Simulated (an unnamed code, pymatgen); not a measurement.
**Indexing a powder pattern**

A single-phase powder gives the lines below with X-rays of λ = 0.1173 Å. Its formula is Sr2CrS4.

The pattern is calculated, not measured: kinematic powder X-ray diffraction, neutral independent atoms without anomalous dispersion, Lorentz-polarisation factor of an unpolarised beam without monochromator (pymatgen; isotropic B of 0.61 Å² (Sr), 0.55 Å² (Cr) and 0.65 Å² (S)). Listed are lines of intensity 0.1 or more between 2° and 5°.

```csv
2θ (°),I
2.011,93.4
2.123,100.0
2.303,22.7
2.678,47.0
2.690,23.7
2.774,78.0
3.002,95.8
3.132,2.6
3.386,1.1
3.418,30.2
3.467,6.8
3.493,5.8
3.571,8.4
3.614,40.3
4.023,54.3
4.031,13.7
4.155,2.7
4.246,32.9
4.289,1.2
4.339,0.8
4.464,1.1
4.526,0.3
4.586,6.3
4.606,2.7
4.666,14.3
4.699,8.9
4.747,19.4
4.831,4.8
4.944,16.2
```

**Task.** Index the lines, give the cell and say what the absences tell of the space group.

A cell with tetragonal axes accounts for every line: 1/d² = (h² + k²)/a² + l²/c². Least squares over the listed lines gives 1/a² = 0.049870 and 1/c² = 0.004410 Å⁻².

```
2θ (°)  1/d² obs  hkl  1/d² calc
 2.011   0.08952  103    0.08956
 2.123   0.09977  110    0.09974
 2.303   0.11741  112    0.11738
 2.678   0.15875  006    0.15877
 2.690   0.16017  105    0.16012
 2.774   0.17033  114    0.17030
 3.002   0.19947  200    0.19948
 3.132   0.21712  202    0.21712
 3.386   0.25375  211    0.25376
 3.418   0.25857  116    0.25850
 3.467   0.26603  107    0.26597
 3.493   0.27004  204    0.27004
 3.571   0.28223  008    0.28225
 3.614   0.28906  213    0.28904
```

(The table shows the first 14 lines; the rest index alike.) Cell: a = 4.478 Å, c = 15.058 Å; volume 302.0 Å³.

All indices obey h+k+l=2n, so the lattice is body-centred (I). The space group sets no further condition on zones or rows. Absences alone leave I4, I-4, I4/m, I422, I4mm, I-4m2, I-42m and I4/mmm; intensities must choose among them.

In the model, 2 formula units of Sr2CrS4 fill the cell, 21.6 Å³ a site, density 3.91 g/cm³.

The pattern was computed from this structure, Sr₂CrS₄, I4/mmm (no. 139):

| site | atom | x | y | z |
| --- | --- | --- | --- | --- |
| 4e | Sr | 0 | 0 | 0.3553 |
| 2a | Cr | 0 | 0 | 0 |
| 4e | S | 0 | 0 | 0.1625 |
| 4c | S | 1/2 | 0 | 0 |

A made-up structure: cell and coordinates come from a PBEsol relaxation of a made-up starting structure.

Run times and hardware (Sr2CrS4), all on 4 threads of Arm Neoverse V1, shared host:

| program | run | level | atoms | k-mesh | cutoff | wall time |
| --- | --- | --- | --- | --- | --- | --- |
| pymatgen | X-ray powder pattern | – | – | – | – | 1.7 s |
| unnamed code | cell relaxation | PBEsol, spin-polarised | 7 | 8×8×8 | 420 eV | 1.7 min |

[Logs are printed without paths, hosts, clocks, repeated set-up lines and the standing remarks that a program may print on its own settings, such as how far it seeks lower states.]

[A formula made up here can match a known compound.]
